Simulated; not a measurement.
# Simulated STM of Cu(100)-c(2x2)-F, top site

Wanted: filled- and empty-state images of Cu(100)-c(2x2)-F, top site.

Main program and level: unnamed code; plane-wave DFT, PBE-D3(BJ), built-in PAW, in the first sound run; inputs show where later runs differ.

Report form: the programs' logs are mostly left out.

## Step 1: The structure

The cell holds 9 atoms: 8 Cu and 1 F. Cell: a = 3.610 Å, b = 3.610 Å, c = 24.342 Å, α = 90.0°, β = 90.0°, γ = 90.0°. Vacuum lies along c.

## Step 2: Relaxing the slab

The structure is relaxed first, because levels and dipoles at a surface follow the positions of the outer atoms.

The input, input.yaml:

```yaml
crystal:
  lattice:
    - [3.61, 0.0, 0.0]
    - [0.0, 3.61, 0.0]
    - [0.0, 0.0, 24.3424293761]
  atoms:
    - { symbol: Cu, position: [0.0, 0.5, 0.3491845398] }
    - { symbol: Cu, position: [0.5, 0.0, 0.3491845398] }
    - { symbol: Cu, position: [0.0, 0.0, 0.4233349039] }
    - { symbol: Cu, position: [0.5, 0.5, 0.4233349039] }
    - { symbol: Cu, position: [0.0, 0.5, 0.4974852679] }
    - { symbol: Cu, position: [0.5, 0.0, 0.4974852679] }
    - { symbol: Cu, position: [0.0, 0.0, 0.571635632] }
    - { symbol: Cu, position: [0.5, 0.5, 0.571635632] }
    - { symbol: F, position: [0.0, 0.0, 0.6508154602] }
kpoints:
  mp_grid: { grid: [8, 8, 1] }
hamiltonian:
  xc: pbe
  dispersion: d3bj
scf:
  occupations: { method: fermi_dirac, width: 0.1 }
  convergence: { dr2_threshold: 1.0e-08 }
efield:
  axis: 3
  dipole_correction: true
  ramp_position: 0.97
  ramp_width: 0.06
relax:
  f_tol: 0.015
  max_steps: 90
  constraints: [{ sites: [0, 1, 2, 3] }]
output:
  write_potential: true
  write_density: true
  volumetric_format: npy
```

Launch:

```console
> dft run input.yaml --threads 4 --pin off --max-ram 6144MiB --backend cpu --events-out ev --progress --plain --runs-dir out
```

Run time: 86 s. Hardware: 4 threads of Intel Xeon Platinum 8259CL at 2.50GHz (Skylake/Cascade Lake), shared host; peak memory 1.3 GiB.

This run has no spin polarisation although its electron count is odd.

Relaxation path:

```tsv
step	energy less that of the first step (eV)	largest force component (eV/Å)
1	0.0000	2.0454
2	-0.1517	1.1137
3	-0.1938	0.3696
4	-0.1963	0.0653
5	-0.1971	0.0201
6	-0.1972	0.0044
```

Forces are held to the 8 operations that the run works with; a distortion that breaks them can't arise in this run.

The atoms that moved most (Å):

```tsv
atom	dx	dy	dz	length
F9	0.000	0.000	-0.259	0.259
Cu7	0.000	0.000	-0.124	0.124
Cu6	0.000	0.000	-0.027	0.027
Cu5	0.000	0.000	-0.027	0.027
```

This step gave:

| Item | Value |
| --- | --- |
| energy at zero smearing | -53810.1891 eV |
| work function, upper face | 8.025 eV |
| work function, lower face | 4.516 eV |
| dipole along the normal | -0.2527 e·Å |
| step between the vacuum levels | 3.509 eV |

The relaxation took 6 steps and lowered the energy by 0.20 eV; the largest force on the free atoms ends at 0.0044 eV/Å.

The work function of the upper face is 8.03 eV.

## Step 3: Band densities for the images

This step: plane-wave DFT, PBE-D3(BJ), built-in PAW; Tersoff-Hamann images.

In the Tersoff-Hamann model the current follows the density of the states between the Fermi level and the bias, at the tip's place. That density is a faint tail, so the mesh is dense, empty bands are added and converged tightly, and narrow windows give the spectrum.

The input, input.yaml:

```yaml
crystal:
  lattice:
    - [3.61, 0.0, 0.0]
    - [0.0, 3.61, 0.0]
    - [0.0, 0.0, 24.3424293761]
  atoms:
    - { symbol: Cu, position: [0.0, 0.5, 0.3491845398] }
    - { symbol: Cu, position: [0.5, 0.0, 0.3491845398] }
    - { symbol: Cu, position: [0.0, 0.0, 0.4233349039] }
    - { symbol: Cu, position: [0.5, 0.5, 0.4233349039] }
    - { symbol: Cu, position: [0.0, 0.5, 0.4963570224] }
    - { symbol: Cu, position: [0.5, 0.0, 0.4963570224] }
    - { symbol: Cu, position: [0.0, 0.0, 0.5665530051] }
    - { symbol: Cu, position: [0.5, 0.5, 0.5715089897] }
    - { symbol: F, position: [0.0, 0.0, 0.6401820133] }
kpoints:
  mp_grid: { grid: [16, 16, 1] }
hamiltonian:
  xc: pbe
  dispersion: d3bj
scf:
  occupations: { method: fermi_dirac, width: 0.05 }
  convergence: { dr2_threshold: 1.0e-09 }
  n_extra_bands: 20
efield:
  axis: 3
  dipole_correction: true
  ramp_position: 0.97
  ramp_width: 0.06
output:
  band_densities:
    - { e_range: [-0.05, 0] }
    - { e_range: [-0.4, 0] }
    - { e_range: [-1.2, 0] }
    - { e_range: [0, 0.05] }
    - { e_range: [0, 0.4] }
    - { e_range: [0, 1.2] }
    - { e_range: [-2.0, -1.8] }
    - { e_range: [-1.8, -1.6] }
    - { e_range: [-1.6, -1.4] }
    - { e_range: [-1.4, -1.2] }
    - { e_range: [-1.2, -1.0] }
    - { e_range: [-1.0, -0.8] }
    - { e_range: [-0.8, -0.6] }
    - { e_range: [-0.6, -0.4] }
    - { e_range: [-0.4, -0.2] }
    - { e_range: [-0.2, 0.0] }
    - { e_range: [0.0, 0.2] }
    - { e_range: [0.2, 0.4] }
    - { e_range: [0.4, 0.6] }
    - { e_range: [0.6, 0.8] }
    - { e_range: [0.8, 1.0] }
    - { e_range: [1.0, 1.2] }
    - { e_range: [1.2, 1.4] }
    - { e_range: [1.4, 1.6] }
    - { e_range: [1.6, 1.8] }
    - { e_range: [1.8, 2.0] }
  band_residual_tolerance: 0.0001
  dos: { projected: true, e_range: [-5, 4] }
  write_potential: true
  write_density: true
  volumetric_format: npy
basis:
  ecutwfc: "600 eV"
```

Elapsed: 2 min, on 4 threads; peak memory 3.1 GiB; 7.8 min of CPU time.

This step gave:

* energy at zero smearing: -53810.2545 eV
* work function, upper face: 8.079 eV
* work function, lower face: 4.549 eV
* dipole along the normal: -0.2543 e·Å
* decay constant at -0.05 V: 1.764 Å⁻¹
* decay constant at -0.4 V: 1.616 Å⁻¹
* decay constant at -1.2 V: 1.637 Å⁻¹
* decay constant at +0.05 V: 1.664 Å⁻¹
* decay constant at +0.4 V: 1.637 Å⁻¹
* decay constant at +1.2 V: 1.472 Å⁻¹
* step between the vacuum levels: 3.530 eV

Tip height over the top atom over a1 and a2. Constant current at the density 5.217e-08 e/Å^3, sample bias +0.05 V.

Ten even steps from '_' (2.26 Å) to '@' (3.29 Å), each cell a mean:
```
@@@@@@@@@@@@@@%%%%####****++++++++++****####%%%%@@@@@@@@@@@@
@@@@@@@@@@@@%%%%%%####****++++++++++****####%%%%%%@@@@@@@@@@
@@@@@@@@@@%%%%%%######**++++++==++++++**######%%%%%%@@@@@@@@
@@@@@@@@%%%%%%%%####****++++======++++****####%%%%%%%%@@@@@@
%%%%%%%%%%%%######****++++==========++++****######%%%%%%%%%%
%%%%%%%%########****++++==----------==++++****########%%%%%%
############****++++====----::::::----====++++****##########
####**********++++====--::::::..::::::--====++++**********##
********++++++====----::::....__....::::----====++++++******
++++++++++++====----::::..__________..::::----====++++++++++
++++++++======----::::....__________....::::----======++++++
++++++++++======----::....__________....::----======++++++++
******++++++++====----::....______....::----====++++++++****
************++++++==----::::......::::----==++++++**********
##########******++++====----::::::----====++++******########
%%%%%%########****++++====----------====++++****########%%%%
%%%%%%%%%%%%######****++======--======++****######%%%%%%%%%%
@@@@@@%%%%%%%%######****++==========++****######%%%%%%%%@@@@
@@@@@@@@@@%%%%%%####****++++++==++++++****####%%%%%%@@@@@@@@
@@@@@@@@@@@@%%%%%%####****++++++++++****####%%%%%%@@@@@@@@@@
@@@@@@@@@@@@@@%%%%####****++++++++++****####%%%%@@@@@@@@@@@@
@@@@@@@@@@@@@@%%%%####****++++++++++****####%%%%@@@@@@@@@@@@
```
Columns: a1 from 0 to 0.967; rows upwards: a2 from 0 to 0.967.

Tip height over the top atom over a1 and a2. Constant current at the density 4.098e-07 e/Å^3, sample bias +0.4 V.

Ten even steps from '0' (2.30 Å) to '9' (3.29 Å), each cell a mean:
```
999999988776655555667788999999
999999888776655555667788899999
999998887766554445566778889999
999988877765544444556777888999
888888777665444344456677788888
888877766654433333445666777888
777776665544332223344556667777
666666555443221112234455566666
666555544332111011123344555566
555554443321100000112334445555
555544433221000000012233444555
555554433221100000112233445555
665555444322110001122344455556
666665554433211111233445556666
777776665544322222344556667777
888777766554433333445566777788
888888776655443334455667788888
999888877665544444556677888899
999998887766554445566778889999
999999888776655555667788899999
999999888776655555667788899999
999999988776655555667788999999
```
Columns: a1 from 0 to 0.967; rows upwards: a2 from 0 to 0.967.

Tip height over the top atom over a1 and a2. Constant current at the density 1.535e-08 e/Å^3, sample bias -0.05 V.

Ten even steps from '0' (1.85 Å) to '9' (3.23 Å), each cell a mean:
```
999999999888877777888899999999
999999999888877777888899999999
999999998888777777788889999999
999999988887777777778888999999
999999888877776667777888899999
999888888777666666677788888899
888888877766655555666777888888
888888777665554445556677788888
888877776655433333455667777888
777777766554321112345566777777
777777666554320002345566677777
777777766554321112345566777777
888777776655433233455667777788
888887777665544444556677778888
888888877766655555666777888888
998888887776666566667778888889
999998888877766666777888889999
999999988887777777778888999999
999999998888777777788889999999
999999999888877777888899999999
999999999888877777888899999999
999999999888887778888899999999
```
Columns: a1 from 0 to 0.967; rows upwards: a2 from 0 to 0.967.

Tip height over the top atom over a1 and a2. Constant current at the density 3.990e-09 e/Å^3, sample bias -1.2 V.

Ten even steps from '0' (4.86 Å) to '9' (5.11 Å), each cell a mean:
```
999998877665555455556677889999
999988877665544444556677888999
999888776655444444455667788899
888887766554443334445566778888
888777665544333333344556677788
777766655433322222333455666777
666665544332221112223344556666
665555443322111111122334455556
555544433221100000112233444555
555444332211000000011223344455
554443332110000000001123334445
554444332211000000011223344445
555544332211000000011223344555
555554433221110001112233445555
666655544332211111223344555666
777666554433222222233445566677
777776665444333333344456667777
888877766554433333445566777888
998888776655444444455667788889
999988877665544444556677888999
999998877665554445556677889999
999998877666555555566677889999
```
Columns: a1 from 0 to 0.967; rows upwards: a2 from 0 to 0.967.

Density over a1 and a2. Constant height 5 Å over the top atom, sample bias -1.2 V.

Values in units of 1e-9 e/Å³, 12 rows by 16 columns, each cell a mean:
```
5.7 5.6 5.3 5.0 4.6 4.3 4.0 3.8 3.8 3.9 4.1 4.4 4.8 5.2 5.5 5.7
5.4 5.3 5.1 4.7 4.4 4.1 3.8 3.6 3.6 3.7 3.9 4.2 4.6 4.9 5.2 5.4
4.9 4.8 4.6 4.3 4.0 3.7 3.5 3.3 3.3 3.4 3.6 3.8 4.2 4.5 4.7 4.9
4.4 4.3 4.2 3.9 3.6 3.4 3.2 3.0 3.0 3.1 3.2 3.5 3.8 4.0 4.3 4.4
4.0 3.9 3.8 3.6 3.3 3.1 2.9 2.8 2.7 2.8 3.0 3.2 3.4 3.7 3.9 4.0
3.8 3.8 3.6 3.4 3.2 2.9 2.8 2.7 2.6 2.7 2.8 3.0 3.3 3.5 3.7 3.8
3.9 3.8 3.7 3.4 3.2 3.0 2.8 2.7 2.7 2.7 2.9 3.1 3.3 3.5 3.7 3.9
4.2 4.1 3.9 3.7 3.4 3.2 3.0 2.9 2.8 2.9 3.1 3.3 3.5 3.8 4.0 4.1
4.6 4.5 4.3 4.1 3.8 3.5 3.3 3.1 3.1 3.2 3.4 3.6 3.9 4.2 4.4 4.6
5.1 5.0 4.8 4.5 4.2 3.9 3.6 3.4 3.4 3.5 3.7 4.0 4.3 4.6 4.9 5.1
5.6 5.4 5.2 4.9 4.5 4.2 3.9 3.7 3.7 3.8 4.0 4.3 4.7 5.0 5.3 5.5
5.8 5.7 5.4 5.1 4.7 4.3 4.0 3.9 3.8 3.9 4.1 4.5 4.8 5.2 5.5 5.7
```
Columns: a1 from 0 to 0.967; rows upwards: a2 from 0 to 0.967.

The local density of states 4 A over the top atom by energy, zero at the Fermi level; values in e/(Å³ eV):

```tsv
energy (eV)	mean over the cell	over F (atom 9)	over Cu (atom 7)
-1.90	2.7e-8	3.0e-8	3.0e-8
-1.70	3.8e-8	3.3e-8	3.3e-8
-1.50	3.7e-8	3.9e-8	3.9e-8
-1.30	7.2e-8	8.7e-8	8.7e-8
-1.10	1.2e-7	2.2e-7	2.2e-7
-0.90	6.0e-8	1.2e-7	1.2e-7
-0.70	9.8e-8	1.6e-7	1.6e-7
-0.50	1.1e-7	1.9e-7	1.9e-7
-0.30	7.6e-8	1.4e-7	1.4e-7
-0.10	4.7e-8	9.2e-8	9.2e-8
-0.03	8.9e-9	1.9e-8	1.9e-8
0.03	3.7e-8	8.2e-8	8.2e-8
0.10	3.1e-8	6.9e-8	6.9e-8
0.30	4.5e-8	9.7e-8	9.7e-8
0.50	8.2e-8	1.4e-7	1.4e-7
0.70	8.9e-8	1.2e-7	1.2e-7
0.90	7.9e-8	9.8e-8	9.8e-8
1.10	1.7e-7	2.4e-7	2.4e-7
1.30	7.9e-8	1.2e-7	1.2e-7
1.50	1.4e-7	2.1e-7	2.1e-7
1.70	7.1e-8	9.4e-8	9.4e-8
1.90	1.5e-7	2.1e-7	2.1e-7
```

States from -0.05 to 0 eV. Table of planar mean of the window's density by height over the top atom:

```tsv
height over the top atom (Å)	planar mean of the window's density (e/Å³)
1.50	3.3e-6
1.75	1.3e-6
2.00	5.4e-7
2.25	2.2e-7
2.50	9.1e-8
2.75	3.7e-8
3.00	1.5e-8
3.25	6.3e-9
3.50	2.6e-9
3.75	1.1e-9
4.00	4.4e-10
4.25	1.8e-10
4.50	7.6e-11
4.75	3.2e-11
5.00	1.3e-11
5.25	5.6e-12
5.50	2.4e-12
5.75	1.0e-12
6.00	4.5e-13
6.25	2.1e-13
6.50	1.1e-13
6.75	7.0e-14
7.00	6.3e-14
```

Projected DOS per atom over height of the atomic layer and energy from the Fermi level. Layers: Cu2 Cu2 Cu2 Cu2 F from below.

Ten even steps from '_' (0.02 states/eV) to '@' (5.81 states/eV), each cell a mean:
```
__________
__________
__________
__________
__________
__________
__________
__________
__________
__________
__________
__________
..__..==--
%%++++@@::
%%++==++__
%%======..
++****--..
====++::::
::==--====
..====::::
..--::..::
__........
```
Columns: height of the atomic layer (Å) from 8.5 to 15.6; rows upwards: energy from the Fermi level (eV) from -4.97 to 3.92.

Band density in the ca plane at fractional y = 0.000, with atoms of Cu and F within 0.2 Å of it.

Values in units of 1e-2 Å⁻³, 5 rows by 16 columns, each cell a mean:
```
0.0 0.1 0.1 0.3 0.1 0.1 0.2 0.7 0.2 0.2 0.0 0.0 0.0 0.0 0.0 0.0
0.0 0.2 0.2 0.0 0.0 0.2 0.1 0.1 0.0 0.0 0.0 0.0 0.0 0.0 0.0 0.0
0.0 0.5 0.5 0.0 0.0 0.9 0.1 0.0 0.0 0.0 0.0 0.0 0.0 0.0 0.0 0.0
0.0 0.1 0.1 0.1 0.1 0.1 0.1 0.1 0.0 0.0 0.0 0.0 0.0 0.0 0.0 0.0
0.0 0.1 0.1 0.6 0.2 0.1 0.4 1.4 0.3 0.3 0.0 0.0 0.0 0.0 0.0 0.0
```
Columns run along c (16.0 Å, from fractional 0.28 to 0.93 of the cell), rows up along a (3.6 Å). Atoms in or near the plane, at fractional coordinates: Cu at (0.35, 0.50), Cu at (0.42, 0.00), Cu at (0.50, 0.50), Cu at (0.57, 0.00), F at (0.64, 0.00).

Band density in the ca plane at fractional y = 0.000, with atoms of Cu and F within 0.2 Å of it.

Ten steps, logarithmic in the rise over the least value, from '0' (0.00 Å⁻³) to '9' (0.45 Å⁻³), each cell a mean:
```
00111111256421112368851566310000000000000000
00111111122111111213310122100000000000000000
01122321111111222111100000000000000000000000
01224641111112664111100000000000000000000000
01235851011112785111100000000000000000000000
01123531111111443111100000000000000000000000
01112211111111121111110011000000000000000000
00111111134221112235530344200000000000000000
00111111267521112479962677410000000000000000
```
Columns run along c (16.0 Å, from fractional 0.28 to 0.93 of the cell), rows up along a (3.6 Å). Atoms in or near the plane, at fractional coordinates: Cu at (0.35, 0.50), Cu at (0.42, 0.00), Cu at (0.50, 0.50), Cu at (0.57, 0.00), F at (0.64, 0.00).

Band density in the ca plane at fractional y = 0.000, with atoms of Cu and F within 0.2 Å of it.

Values in Å⁻³, 5 rows by 16 columns, each cell a mean:
```
0.0 0.0 0.0 0.1 0.0 0.0 0.2 0.5 0.1 0.2 0.0 0.0 0.0 0.0 0.0 0.0
0.0 0.1 0.1 0.0 0.0 0.1 0.0 0.0 0.0 0.0 0.0 0.0 0.0 0.0 0.0 0.0
0.0 0.2 0.2 0.0 0.0 0.4 0.0 0.0 0.0 0.0 0.0 0.0 0.0 0.0 0.0 0.0
0.0 0.0 0.0 0.0 0.0 0.0 0.0 0.0 0.0 0.0 0.0 0.0 0.0 0.0 0.0 0.0
0.0 0.0 0.0 0.2 0.1 0.0 0.4 1.1 0.3 0.3 0.0 0.0 0.0 0.0 0.0 0.0
```
Columns run along c (16.0 Å, from fractional 0.28 to 0.93 of the cell), rows up along a (3.6 Å). Atoms in or near the plane, at fractional coordinates: Cu at (0.35, 0.50), Cu at (0.42, 0.00), Cu at (0.50, 0.50), Cu at (0.57, 0.00), F at (0.64, 0.00).

By hand: a state at energy E under a flat barrier decays with κ = 0.512 √(barrier in eV) Å⁻¹. For the window at +0.05 V the mean barrier is 8.08 − (+0.03) = 8.05 eV, so κ = 1.45 Å⁻¹ for states at the zone centre; the fit gives 1.66 Å⁻¹. It is larger, as for states with momentum along the surface, which decay faster.

Over the biases and setpoints the corrugation runs from 0.17 to 1.4 Å.

## Step 4: A changed input

A run with a changed input: it repeats the earlier run that gave the images with kpoints.mp_grid.grid from [16, 16, 1] to [4, 4, 1]; its output block differs too.

input.yaml, the sections that differ from step 3:

```yaml
kpoints:
  mp_grid: { grid: [4, 4, 1] }
output:
  band_densities: [{ e_range: [-0.4, 0] }, { e_range: [0, 0.4] }]
  write_potential: true
  write_density: true
  volumetric_format: npy
# crystal, hamiltonian, scf, efield, basis: as in step 3
```

Run time: 14 s. Hardware: 4 threads; peak memory 1.5 GiB; 50 s of CPU time.

```tsv
quantity	this run	earlier run	difference
work function, upper face (eV)	8.199	8.079	0.12
work function, lower face (eV)	4.682	4.549	0.13
dipole along the normal (e·Å)	-0.2533	-0.2543	1.0e-3
decay constant at -0.4 V (Å⁻¹)	1.590	1.616	-0.026
corrugation at -0.4 V, setpoint from 3 Å (Å)	0.8023	0.8508	-0.049
decay constant at +0.4 V (Å⁻¹)	1.906	1.637	0.27
```

What moves beyond 0.01 in its unit (for the dipole 0.5 % and 5e-5 e·Å, for corrugations under 0.1 Å a tenth of their size): decay constant at +0.4 V (+0.268 Å⁻¹), work function, lower face (+0.134 eV), work function, upper face (+0.12 eV), corrugation at -0.4 V, setpoint from 3 Å (-0.0485 Å) and decay constant at -0.4 V (-0.0262 Å⁻¹).

The change shows in the results, which are not taken further.

(Part 1 of 2 ends here.)

[Logs are printed without paths, hosts, clocks, repeated set-up lines and the standing remarks that a program may print on its own settings, such as how far it seeks lower states.]

[Hosts, paths, dates, database ids (printed as entryN), source tags and the programs' standing remarks are cut or masked in the printed files.]
